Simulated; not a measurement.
# SiTe2 (model cell, started as fluorite), mode at q = (0, -0.5, -0.5) of 85.4i cm⁻¹, pattern of space group no. 137: energy from the parent against largest atomic shift, fitted and tested on a withheld row

System: SiTe2 (model cell, started as fluorite), mode at q = (0, -0.5, -0.5) of 85.4i cm⁻¹, pattern of space group no. 137, 2 Si and 4 Te in the cell. Cell as run: a = 4.833, b = 4.833, c = 6.835 Å, angles 90.0, 90.0, 90.0°, 6 atoms. From the study “SiTe2 (model cell, started as fluorite): a soft mode frozen in”.

Method: DFT PBEsol, scalar-relativistic, plane waves, PAW. Settings shared by all rows: cutoff 420 eV, Methfessel-Paxton occupations, smearing width 0.15 eV. Each path keeps the symmetry of its pattern, so a lower phase may lie along a pattern not tried. The volume moved by more than a tenth on the k mesh of the start, so the energy gain is rough. Spin-orbit coupling is left out, which can matter for the heavy elements here. The starting cell was built on a prototype and not taken from a measurement, so the phase need not exist.

The table, with one value held back:

```tsv
largest atomic shift (Å)	energy from the parent (meV/atom)
0	0.0
0.04	?
0.08	-6.5
0.14	-19.4
0.22	-42.1
0.32	-76.6
0.45	-113.5
0.6	-112.7
```

Q: Choose a law, fit it, and give the withheld energy from the parent (largest atomic shift = 0.04 Å).

**Law.** Measured from the parent, where it is zero, the energy is expanded in even powers of the amplitude, as for a mode whose two signs are alike. In symbols, E = c2 u² + c4 u⁴ + c6 u⁶, with energy from the parent in meV/atom.

**Fit.** Least squares on 6 rows gives c2 = -981.588, c4 = 2377.1 and c6 = -1445.15.

```tsv
largest atomic shift (Å)	computed	fit	computed − fit
0.08	-6.5	-6.19	-0.31
0.14	-19.4	-18.34	-1.06
0.22	-42.1	-42.10	0.00
0.32	-76.6	-77.14	0.54
0.45	-113.5	-113.30	-0.20
0.6	-112.7	-112.72	0.02
```

The quadratic term is negative, so the parent is unstable along this mode; the fit's minimum lies at u = 0.525 Å, 120 meV/atom down.

**Prediction.** At largest atomic shift = 0.04 Å the law predicts -1.56 meV/atom. The computed value is -1.6 meV/atom, within one unit of its last digit of the prediction. The row lies between zero, where the law vanishes, and the first fitted row, so this is an interpolation. The miss is of the size of the rounding of the printed values.

Measured cost of this study's runs, whether or not they are used above (PBEsol, SiTe2, cutoff 420 eV), all on 4 threads of Arm Neoverse V2, shared host:

| run | atoms | k-mesh | q-mesh | runs | wall time |
| --- | --- | --- | --- | --- | --- |
| SCF | 3 | 6×6×6 | – | 1 | 1.1 s |
| cell relaxation | 3 | 6×6×6 | – | 1 | 2.5 s |
| cell relaxation | 3 | 10×10×10 | – | 1 | 3.9 s |
| SCF | 3 | 10×10×10 | – | 1 | 1.3 s |
| cell relaxation | 3 | 12×12×12 | – | 1 | 7.1 s |
| DFPT phonons | 3 | 12×12×12 | – | 1 | 24 s |
| DFPT phonons | 3 | 12×12×12 | 4×4×4 | 1 | 19 min |
| SCF | 6 | 6×6×6 | – | 8 | 3.6 to 4.2 s each |

[Logs are printed without paths, hosts, clocks, repeated set-up lines and the standing remarks that a program may print on its own settings, such as how far it seeks lower states.]

[Hosts, paths, dates, database ids (printed as entryN), source tags and the programs' standing remarks are cut or masked in the printed files.]
